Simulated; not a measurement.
# The Mo2NCl2 MXene monolayer under a gate

Aim: charge, voltage and capacitance of the Mo2NCl2 MXene monolayer in a field-effect set-up.

Calculated with an electronic-structure code; plane-wave DFT, PBE-D3(BJ), built-in PAW.

**1. Starting point**

The cell holds 5 atoms: 2 Cl, 2 Mo and 1 N. Its edges and angles: a = 2.953 Å, b = 2.953 Å, c = 42.426 Å, α = 90.0°, β = 90.0°, γ = 120.0°. Vacuum lies along c.

**2. Relaxing the slab**

The starting cell is a guess, so the in-plane lattice and the atoms are relaxed first, with the slab cut off from its images along the normal.

Input file input.yaml:

```yaml
crystal:
  lattice:
    - [2.953236, 0.0, 0.0]
    - [-1.476618, 2.5575773994, 0.0]
    - [0.0, 0.0, 42.4256123625]
  atoms:
    - { symbol: Cl, position: [0.3333333333, 0.6666666667, 0.4325217476] }
    - { symbol: Mo, position: [0.6666666667, 0.3333333333, 0.4725338497], spin: 1.0 }
    - { symbol: "N", position: [0.0, 0.0, 0.5] }
    - { symbol: Mo, position: [0.3333333333, 0.6666666667, 0.5274661503], spin: 1.0 }
    - { symbol: Cl, position: [0.6666666667, 0.3333333333, 0.5674782524] }
  periodic: [true, true, false]
magnetization:
  spin_polarized: true
kpoints:
  mp_grid: { grid: [12, 12, 1] }
hamiltonian:
  xc: pbe
  dispersion: d3bj
scf:
  occupations: { method: fermi_dirac, width: 0.05 }
  convergence: { dr2_threshold: 1.0e-09 }
relax:
  f_tol: 0.004
  max_steps: 90
  cell: {}
output:
  write_potential: true
  write_density: true
  volumetric_format: npy
```

The run is started by

```bash
$ dft run input.yaml --threads 4 --pin off --max-ram 12288MiB --backend cpu --events-out ev --progress --plain --runs-dir out
```

Numbers of over 12 decimals in the logs are rounded to 6 here.

Output:

```text
Warning: relax.cell: scf.convergence.dr2_threshold = 1e-9 eV is looser than the 2.021877654e-10 eV advised for a relaxation that steers and ends on the stress (1e-10 eV for each atom of the cell: 5, times the square of relax.cell.stress_2d_tol = 0.05 N/m over 15.7 Å (the atoms' height at the walk's start and 5 Å past either face), 3.180e-2 GPa, over a crystal's default 0.05). What an SCF threshold leaves in a stress goes as its square root, and in the free energy as the threshold itself, and one threshold admits the most on a small cell: [figures from the program's tests cut] Set scf.convergence.dr2_threshold to 2.021877654e-10 eV or tighter. [rest of the remark cut]
Engine: dft, aarch64-unknown-linux-gnu
Pseudopotentials: kind: paw
Pseudopotential: Cl, paw, valence charge 7, recommended cutoff 420 eV (normal), Cl.paw
Pseudopotential: Mo, paw, valence charge 14, recommended cutoff 420 eV (normal), Mo.paw
Pseudopotential: N, paw, valence charge 5, recommended cutoff 420 eV (normal), N.paw
Functional definition: PBE
  parameter kappa = 0.804
  parameter beta = 0.066725
  exchange = pbe_x(kappa = kappa, mu = beta*pi^2/3)
  correlation = pbe_c(beta = beta)
Crystal: 5 atoms, lattice volume = 320.446 Å³
Basis set: ecut = 420 eV, 6141 PW (Γ), exchange–correlation on 40×40×576 points (8 copies of the dense FFT grid, shifted against one another)
Bands: 30, of which v1, the nominal top of the filled ones, is band 24 counted from 1 (23 counted from 0)
Symmetry: 12 space group operations
Space group: P-3m1 (ITA 164), of the structure as read, at distance tolerance 6.8e-5 Å
Magnetic group: BNS 164.85 (UNI 1315), of the structure as read, at distance tolerance 6.8e-5 Å
k-points: 19 of 144
Non-local potential: Cl, projectors of the file, l = 0: 2, l = 1: 2, l = 2: 2
Non-local potential: Mo, projectors of the file, l = 0: 3, l = 1: 2, l = 2: 2, l = 3: 1
Non-local potential: N, projectors of the file, l = 0: 2, l = 1: 2, l = 2: 1
PAW form: soft (Blöchl's): semilocal exchange-correlation on the pseudo side does not see the compensation charge
PAW one-centre angular grid: Cl, 110 points (default); XC on 64 Gauss nodes
PAW one-centre angular grid: Mo, 590 points (default); XC on 64 Gauss nodes
PAW one-centre angular grid: N, 110 points (default); XC on 64 Gauss nodes
Initial density: superposition of atomic densities (neutral atoms: chi_scale 0, normalization atom)
Starting moments: Σ|m| = 2 μB on 2 of 5 sites
Initial wavefunctions: pseudopotential atomic-orbital guess
Functional: x = pbe(κ = 0.804, μ = 0.219515), c = pbe(β = 0.066725)
SCF iter   1: F=—  HF=-12461.858471 eV  |F-HF|=—  |Δ(HF+E_count)|=         —  Δρ=3.35e-2 (↑3.35e-2 ↓2.94e-2)  dr2=1.81e1  dr2_m=9.13e-2  M=1.089 μB ∫|m|=1.105 μB  β_m=0.30  ethr=3.10e-3  ⟨swp⟩=17.6  Hψ=10159  notcnv=0
Mixer restart at iter 1: flushing history
preconditioner: auto → LDOS  [metal: Δε(μ)=0.044 eV  Ē_g=10.607 eV  σ=0.050 eV  W_gap=0.21  n_scr=26 (ndim 8)  ℏωp=11.5 eV  f_vac=0.778  D(μ)=3.44/eV (n_scr^D=18)]
spin=Collinear: LDOS preconditioning applied to the charge; magnetization (m = ρ↑ − ρ↓) channel mixes plain (no charge-response kernel on spin).
SCF iter   2: F=—  HF=-12459.110298 eV  |F-HF|=—  |Δ(HF+E_count)|=    2.75e0  Δρ=2.32e-2 (↑2.32e-2 ↓2.05e-2)  dr2=9.05e0  dr2_m=5.38e-2  M=1.013 μB ∫|m|=1.027 μB  β_m=0.61  ethr=3.10e-3  ⟨swp⟩=3.2  Hψ=2521  notcnv=0  defer=28
SCF iter   3: F=—  HF=-12456.967782 eV  |F-HF|=—  |Δ(HF+E_count)|=    2.14e0  Δρ=3.68e-3 (↑3.24e-3 ↓3.68e-3)  dr2=1.14e-1  dr2_m=1.18e-2  M=0.661 μB ∫|m|=0.673 μB  β_m=0.62  ethr=3.10e-3  ⟨swp⟩=5.0  Hψ=3365  notcnv=0  defer=28
SCF iter   4: F=—  HF=-12457.059405 eV  |F-HF|=—  |Δ(HF+E_count)|=         —  Δρ=4.35e-3 (↑3.67e-3 ↓4.35e-3)  dr2=2.43e-2  dr2_m=4.39e-2  M=0.211 μB ∫|m|=0.228 μB  β_m=0.62  ethr=2.43e-4  ⟨swp⟩=5.1  Hψ=3150  notcnv=0  defer=13
SCF iter   5: F=—  HF=-12457.058053 eV  |F-HF|=—  |Δ(HF+E_count)|=   1.35e-3  Δρ=2.18e-3 (↑1.99e-3 ↓2.18e-3)  dr2=2.59e-3  dr2_m=1.24e-2  M=0.127 μB ∫|m|=0.138 μB  β_m=0.81  ethr=5.16e-5  ⟨swp⟩=3.8  Hψ=2680  notcnv=0  defer=13
SCF iter   6: F=—  HF=-12457.058457 eV  |F-HF|=—  |Δ(HF+E_count)|=   4.04e-4  Δρ=3.78e-4 (↑3.40e-4 ↓3.78e-4)  dr2=3.15e-4  dr2_m=3.01e-4  M=0.026 μB ∫|m|=0.030 μB  β_m=0.80  ethr=5.51e-6  ⟨swp⟩=3.5  Hψ=2944  notcnv=0  defer=13
SCF iter   7: F=—  HF=-12457.058507 eV  |F-HF|=—  |Δ(HF+E_count)|=   4.98e-5  Δρ=1.19e-4 (↑1.19e-4 ↓1.09e-4)  dr2=7.99e-5  dr2_m=2.83e-5  M=0.009 μB ∫|m|=0.011 μB  β_m=0.77  ethr=6.70e-7  ⟨swp⟩=3.4  Hψ=2826  notcnv=0  defer=13
SCF iter   8: F=—  HF=-12457.058537 eV  |F-HF|=—  |Δ(HF+E_count)|=   3.00e-5  Δρ=4.29e-5 (↑4.29e-5 ↓3.12e-5)  dr2=8.65e-6  dr2_m=2.78e-6  M=0.003 μB ∫|m|=0.003 μB  β_m=0.76  ethr=1.70e-7  ⟨swp⟩=3.2  Hψ=2429  notcnv=0  defer=13
SCF iter   9: F=—  HF=-12457.058540 eV  |F-HF|=—  |Δ(HF+E_count)|=   3.38e-6  Δρ=1.10e-5 (↑8.88e-6 ↓1.10e-5)  dr2=1.52e-7  dr2_m=2.53e-7  M=0.000 μB ∫|m|=0.001 μB  β_m=0.81  ethr=1.84e-8  ⟨swp⟩=3.8  Hψ=2958  notcnv=0  defer=13
SCF iter  10: F=—  HF=-12457.058541 eV  |F-HF|=—  |Δ(HF+E_count)|=   7.14e-7  Δρ=3.20e-6 (↑3.20e-6 ↓3.14e-6)  dr2=9.61e-9  dr2_m=2.76e-8  M=0.000 μB ∫|m|=0.000 μB  β_m=0.91  ethr=3.23e-10  ⟨swp⟩=4.0  Hψ=3154  notcnv=0  defer=13
SCF iter  11: F=—  HF=-12457.058541 eV  |F-HF|=—  |Δ(HF+E_count)|=   8.67e-8  Δρ=6.39e-7 (↑6.28e-7 ↓6.39e-7)  dr2=6.73e-10  dr2_m=9.49e-10  M=0.000 μB ∫|m|=0.000 μB  β_m=0.93  ethr=2.05e-11  ⟨swp⟩=3.7  Hψ=2977  notcnv=0  defer=13
SCF iter  12: F=—  HF=-12457.058541 eV  |F-HF|=—  |Δ(HF+E_count)|=   9.00e-9  Δρ=1.56e-7 (↑1.07e-7 ↓1.56e-7)  dr2=6.96e-11  dr2_m=3.23e-11  M=-0.000 μB ∫|m|=0.000 μB  β_m=0.90  ethr=1.43e-12  ⟨swp⟩=3.4  Hψ=2802  notcnv=0  defer=13
SCF iter  13: F=-12457.058541 eV  HF=-12457.058541 eV  |F-HF|=2.18e-11  |Δ(HF+E_count)|=   2.29e-9  Δρ=4.36e-8 (↑4.36e-8 ↓3.67e-8)  dr2=6.27e-12  dr2_m=3.00e-12  M=-0.000 μB ∫|m|=0.000 μB  ethr=1.00e-12  ⟨swp⟩=9.2  Hψ=9051  notcnv=0
WARN: the starting moments were not kept: the SCF closed with an absolute magnetisation of 3.3e-6 μB, where they sum to 2 μB in size (2 sites). That is at most 0.1 of that sum. Measured as dr2_m measures the in/out step, that magnetisation stands 1.4e-12 eV from none, at or under the dr2_threshold of 1.0e-9 eV: it is no larger than a step whose dr2_m would equal this threshold. The system may hold no moment; this SCF [...]
SCF 1 converged in 13 iterations: F = -12457.058541 eV  dr2 = 6.27e-12
[...]
SCF 3 converged in 11 iterations: F = -12458.014005 eV  dr2 = 2.80e-11
relax step   3: F+E_penalty+E_count = -12458.01400452 eV  Δ(F+E_penalty+E_count) = -7.795e-2 eV  max|allowed force component| = 3.031e-1 eV/Å  Δτ_max = 0.1223 Å  P = +1.108 N/m  Ω = 321.627 Å³  energy of the carried Pulay correction = -2.363e-4 eV  fix = [c, alpha, beta]  reactions: c +0.000 N/m  (11 SCF iters, accepted)
[...]
relax step   4: F+E_penalty+E_count = -12458.01917598 eV  Δ(F+E_penalty+E_count) = -5.171e-3 eV  max|allowed force component| = 1.282e-1 eV/Å  Δτ_max = 0.0134 Å  P = +0.064 N/m  Ω = 322.287 Å³  energy of the carried Pulay correction = -3.679e-4 eV  fix = [c, alpha, beta]  reactions: c +0.000 N/m  (9 SCF iters, accepted)
[...]
relax step   5: F+E_penalty+E_count = -12458.02015554 eV  Δ(F+E_penalty+E_count) = -9.796e-4 eV  max|allowed force component| = 3.725e-2 eV/Å  Δτ_max = 0.0094 Å  P = +0.169 N/m  Ω = 321.773 Å³  energy of the carried Pulay correction = -2.653e-4 eV  fix = [c, alpha, beta]  reactions: c +0.000 N/m  (8 SCF iters, accepted)
[...]
relax step   6: F+E_penalty+E_count = -12458.02024418 eV  Δ(F+E_penalty+E_count) = -8.865e-5 eV  max|allowed force component| = 2.423e-4 eV/Å  Δτ_max = 0.0020 Å  P = +0.009 N/m  Ω = 322.076 Å³  energy of the carried Pulay correction = -3.258e-4 eV  fix = [c, alpha, beta]  reactions: c +0.000 N/m  (8 SCF iters, accepted)
Initial wavefunctions: pseudopotential atomic-orbital guess (no wavefunctions were taken with the density)
iter 1 solved again at ethr=1.13e-7 eV; its pass at ethr=3.10e-3 eV (dr2=5.32e-5 eV) is discarded
SCF iter   1: F=—  HF=-12458.020045 eV  |F-HF|=—  |Δ(HF+E_count)|=         —  Δρ=1.50e-5 (↑1.50e-5 ↓1.50e-5)  dr2=9.50e-8  dr2_m=1.85e-11  M=-0.000 μB ∫|m|=0.000 μB  β_m=0.65  ethr=1.13e-7  ⟨swp⟩=6.8  Hψ=15600  notcnv=0
preconditioner: auto → LDOS  [metal: Δε(μ)=0.067 eV  Ē_g=8.872 eV  σ=0.050 eV  W_gap=0.30  n_scr=22 (ndim 8)  ℏωp=11.5 eV  f_vac=0.766  D(μ)=3.83/eV (n_scr^D=18)]
spin=Collinear: LDOS preconditioning applied to the charge; magnetization (m = ρ↑ − ρ↓) channel mixes plain (no charge-response kernel on spin).
SCF iter   2: F=—  HF=-12458.020485 eV  |F-HF|=—  |Δ(HF+E_count)|=   4.40e-4  Δρ=5.25e-6 (↑5.25e-6 ↓5.25e-6)  dr2=1.31e-8  dr2_m=7.12e-12  M=-0.000 μB ∫|m|=0.000 μB  β_m=0.59  ethr=2.02e-10  ⟨swp⟩=4.9  Hψ=3642  notcnv=0
SCF iter   3: F=—  HF=-12458.020550 eV  |F-HF|=—  |Δ(HF+E_count)|=   6.52e-5  Δρ=1.40e-6 (↑1.40e-6 ↓1.40e-6)  dr2=1.27e-9  dr2_m=2.80e-12  M=-0.000 μB ∫|m|=0.000 μB  β_m=0.70  ethr=2.78e-11  ⟨swp⟩=4.4  Hψ=2803  notcnv=0
SCF iter   4: F=-12458.020563 eV  HF=-12458.020563 eV  |F-HF|=8.90e-8  |Δ(HF+E_count)|=   1.25e-5  Δρ=6.95e-8 (↑6.83e-8 ↓6.95e-8)  dr2=4.78e-11  dr2_m=2.43e-13  M=-0.000 μB ∫|m|=0.000 μB  ethr=2.13e-12  ⟨swp⟩=13.9  Hψ=10999  notcnv=0
the starting moments were not kept: the SCF closed with an absolute magnetisation of 2.4e-6 μB, where they sum to 2 μB in size (2 sites). That is at most 0.1 of that sum. Measured as dr2_m measures the in/out step, that magnetisation stands 8.5e-13 eV from none, at or under the dr2_threshold of 1.0e-9 eV: it is no larger than a step whose dr2_m would equal this threshold.
SCF 7 converged in 4 iterations: F = -12458.020563 eV  dr2 = 4.78e-11
relax step   7: F+E_penalty+E_count = -12458.02056278 eV  Δ(F+E_penalty+E_count) = -3.186e-4 eV  max|allowed force component| = 2.342e-4 eV/Å  Δτ_max = 0.0000 Å  P = +0.013 N/m  Ω = 322.076 Å³  fix = [c, alpha, beta]  reactions: c +0.000 N/m  stress off target by 1.29e-2 N/m on what of the cell is left free  SCF on the basis re-selected at this cell (its energy is not comparable with the rows above)  (4 SCF iters)
basis re-selected at this cell: Δ(F+E_penalty+E_count) = -3.186e-4 eV, ΔP = +0.003 N/m vs the last step (what re-selecting the basis moved, of the pressure what is left beyond the Pulay correction that the steps carried, after the strain that the cell walked since its last selection, with what the two solves' SCF thresholds leave and, on support functions, any second-order correction that the steps lacked; it is no m [...]
WARN: The input density's exchange-correlation potential varies sharply where the density is thin. Do not read a vacuum level from v_tot or v_xc, or from such a field of the output density. On a cell that repeats whose density bears no net charge and no dipole along the vacuum's axis use v_es (v_loc + v_h of the components); under efield.dipole_correction with no amplitude use v_es + v_field, which holds any external [...]
SCF converged after 4 iterations
Magnetization: -0.0000 μB (23.5000 up, 23.5000 down)
Absolute magnetization: 0.0000 μB (∫|ρ↑−ρ↓|, with the PAW one-centre terms)
Spin contamination: 0.0000 ħ² per cell (⟨S²⟩ above its minimum at these occupations)
Per-site moments (μB) at R_I (Å): [(-5.2778663388586814e-8, 1.030829), (-7.310063161406114e-7, 0.903341), (-8.148999322582582e-9, 0.903341), (-7.310063161216486e-7, 0.903341), (-5.277866340702459e-8, 1.030829)]
Free energy (F): -12458.020563 eV
Harris-Foulkes:  -12458.020563 eV  (|F-HF|=8.90e-8)
Internal energy: -12457.989783 eV  (E = F + TS)
E sigma→0 (E₀):  -12458.005173 eV
Entropy (-TS):   -0.030780 eV (-6.156 meV/atom)
Fermi energy:    -4.261508 eV
--- Per-component energies (eV) ---
  E_band       = -1094.177480
  E_kinetic    = 1341.269579
  E_local      = -218163.382006  (includes V_loc(G=0)·N_el)
  E_nonlocal   = 389.435758
  E_hartree    = 108209.378433
  E_xc         = -642.356270
  E_vxc        = -780.173925  (∫ρ·V_xc dr)
  E_paw        = -7848.112690  (= ΣΔE_a)
  E_vpaw       = -300.084315  (= ΣTr[D̂ρ^β])
  E_aug_tail   = 0.000354  (compensation charges beyond the density's cutoff)
  E_ewald      = 104257.532447
  E_disp       = -1.755388  (pairwise vdW)
  E_smearing   = -0.030780  (= −TS)
  E_closure    = 0.000000  (closes the sum)
  Σ components = -12458.020563   (vs F -12458.020563, Δ=0.00e0)
--- Forces (eV/Å), atoms counted from 1 ---
  atom   1  Cl     0.00000000     0.00000000    -0.00023420
  atom   2  Mo    -0.00000000    -0.00000000    -0.00015374
  atom   3  N     -0.00000000     0.00000000     0.00000000
  atom   4  Mo     0.00000000     0.00000000     0.00015374
  atom   5  Cl    -0.00000000    -0.00000000     0.00023420
  max |Σ_I F_I| component: 2.31e-18 eV/Å
--- 2D stress c σ (N/m, compression-positive) ---
        0.012859       0.000000       0.000000
        0.000000       0.012859       0.000000
        0.000000       0.000000       0.000000
  P = ½ c Tr σ = 0.0129 N/m
--- Band table (eV; the first three rows and the last of 38) ---
  k-point 0 ↑: bands = [... 20 lower, -6.4858, -5.5136, -5.5136, -4.7873, -4.4847, -4.4847, -3.7797, -3.7797, ... 2 higher]
  k-point 1 ↑: bands = [... 20 lower, -6.7668, -5.6857, -5.3540, -4.7281, -4.5129, -4.3232, -3.7183, -3.6074, ... 2 higher]
  k-point 2 ↑: bands = [... 20 lower, -7.1019, -6.0491, -4.9908, -4.7751, -4.6438, -3.9963, -3.5348, -2.9204, ... 2 higher]
  k-point 18 ↓: bands = [... 20 lower, -5.3710, -4.6638, -4.5577, -4.5577, -3.3322, -3.3322, -2.1866, -1.4207, ... 2 higher]
  the weakly bound empty levels are not read free of the cell's end (no_gap_told)
--- Relaxed structure (6 steps of the walk, 6 accepted, 1 SCFs on fresh bases) ---
  F+E_penalty+E_count = -12458.02056278 eV   max|allowed force component| = 2.342e-4 eV/Å   (the final SCF, on the basis selected at the relaxed cell)
  cell:  # Å, volume = 322.0756 Å³
    - [2.960735, 0.0, 0]
    - [-1.480367, 2.564072, 0]
    - [0, 0, 42.4256123625]
  atoms:
    - { symbol: Cl, position: [0.333333, 0.666667, 0.424769] }
    - { symbol: Mo, position: [0.666667, 0.333333, 0.467735] }
    - { symbol: N, position: [0, 0, 0.5] }
    - { symbol: Mo, position: [0.333333, 0.666667, 0.532265] }
    - { symbol: Cl, position: [0.666667, 0.333333, 0.575231] }
```

Wall time 60 s (4 threads of Arm Neoverse V1, shared host); peak memory 0.84 GiB; 3.9 min of CPU time.

Step by step:

```csv
step,energy less that of the first step (eV),largest force component (eV/Å),volume (Å³)
1,0.0000,2.0655,320.45
2,-0.8775,0.4737,329.96
3,-0.9555,0.3031,321.63
4,-0.9606,0.1282,322.29
5,-0.9616,0.0373,321.77
6,-0.9617,0.0002,322.08
7*,-0.9620,0.0002,322.08
```

Relaxation steps marked * repeat the geometry before them on a plane-wave basis chosen anew for their cell, so energy and pressure can jump there.

The run keeps the 12 symmetry operations that it works with, so distortions that break them were not tested.

```
cell as run  before  after  change
      a (Å)   2.953  2.961  +0.3 %
      b (Å)   2.953  2.961  +0.3 %
```

The atoms that moved most (Å, along periodic axes as changes of fractional coordinates times the final cell, across vacuum about the mean position):

```
atom     dx     dy      dz  length
 Cl5  0.000  0.000   0.329   0.329
 Cl1  0.000  0.000  -0.329   0.329
 Mo4  0.000  0.000   0.204   0.204
 Mo2  0.000  0.000  -0.204   0.204
```

Final coordinates:

```xyz
5
Lattice="2.9607 0.0000 0.0000 -1.4804 2.5641 0.0000 0.0000 0.0000 42.4256" Properties=species:S:1:pos:R:3
Cl    0.0000    1.7094   18.0211
Mo    1.4804    0.8547   19.8440
N     0.0000    0.0000   21.2128
Mo    0.0000    1.7094   22.5817
Cl    1.4804    0.8547   24.4045
```

Numbers from this step:

```yaml
energy_at_zero_smearing: -12458.0052 eV
```

The lattice constant a goes from 2.953 to 2.961 Å.

(Continued in part 2 of 3.)

[Logs are printed without paths, hosts, clocks, repeated set-up lines and the standing remarks that a program may print on its own settings, such as how far it seeks lower states.]

[Hosts, paths, dates, database ids (printed as entryN), source tags and the programs' standing remarks are cut or masked in the printed files.]

[Maps of the electrostatic potential energy from the program leave out the sawtooth potential of an applied field or a dipole correction, so their vacuum need not be flat; planar profiles and work functions include it.]
